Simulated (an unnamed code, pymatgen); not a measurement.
# What cell gives these lines?

The list is the powder pattern of one crystalline phase, taken with Cr Kα (mean) X-rays, λ = 2.291 Å. It contains Bi, Mn and V. Its calculated density is 8.13 g/cm³.

Calculated pattern (pymatgen): kinematic powder X-ray diffraction, neutral independent atoms without anomalous dispersion, Lorentz-polarisation factor of an unpolarised beam without monochromator, no thermal factor. Listed are lines of intensity 1 or more between 5° and 80°.

| 2θ (°) | d (Å) | I |
| --- | --- | --- |
| 18.673 | 7.0608 | 49.7 |
| 35.827 | 3.7242 | 45.1 |
| 37.867 | 3.5304 | 27.3 |
| 40.699 | 3.2941 | 82.9 |
| 51.568 | 2.6334 | 48.9 |
| 53.113 | 2.5622 | 58.5 |
| 55.324 | 2.4674 | 85.1 |
| 58.248 | 2.3536 | 21.4 |
| 65.731 | 2.1109 | 100.0 |
| 70.304 | 1.9896 | 60.9 |
| 75.927 | 1.8621 | 58.6 |
| 79.017 | 1.8006 | 7.2 |

Find the lattice, the cell and the symmetry.

A cell with tetragonal axes accounts for every line: 1/d² = (h² + k²)/a² + l²/c². Least squares over the listed lines gives 1/a² = 0.072098 and 1/c² = 0.020058 Å⁻².

```
2θ (°)  1/d² obs  hkl  1/d² calc
18.673   0.02006  001    0.02006
35.827   0.07210  100    0.07210
37.867   0.08023  002    0.08023
40.699   0.09216  101    0.09216
51.568   0.14419  110    0.14420
53.113   0.15233  102    0.15233
55.324   0.16426  111    0.16425
58.248   0.18052  003    0.18052
65.731   0.22443  112    0.22443
70.304   0.25262  103    0.25262
75.927   0.28839  200    0.28839
79.017   0.30845  201    0.30845
```

Cell: a = 3.7242 Å, c = 7.0608 Å; volume 97.9 Å³.

In the true structure no condition holds for general hkl: the lattice is primitive. The space group sets no further condition on zones or rows. Absences alone leave P4, P-4, P4/m, P422, P4mm, P-42m, P-4m2 and P4/mmm; intensities must choose among them.

The cell's mass is ρV/1.6605 = 480 u, which 1 × Mn4VBi (479.67 u each) matches.

The structure behind the pattern is Mn4VBi in P4mm (no. 99):

```
site  atom    x    y       z
  1a    Bi    0    0  0.7360
  1a    Mn    0    0  0.3336
  1b    Mn  1/2  1/2  0.6008
  2c    Mn    0  1/2  0.0362
  1b     V  1/2  1/2  0.2651
```

A made-up structure: cell and coordinates come from a PBE relaxation of a made-up starting structure.

Run times and hardware (Mn4VBi), all on 4 threads of Arm Neoverse V1, shared host:

| program | run | level | atoms | k-mesh | cutoff | wall time |
| --- | --- | --- | --- | --- | --- | --- |
| pymatgen | X-ray powder pattern | – | – | – | – | 1.6 s |
| unnamed code | cell relaxation | PBE, spin-polarised | 6 | 7×7×4 | 420 eV | 3.8 min |

[Logs are printed without paths, hosts, clocks, repeated set-up lines and the standing remarks that a program may print on its own settings, such as how far it seeks lower states.]

[A formula made up here can match a known compound.]
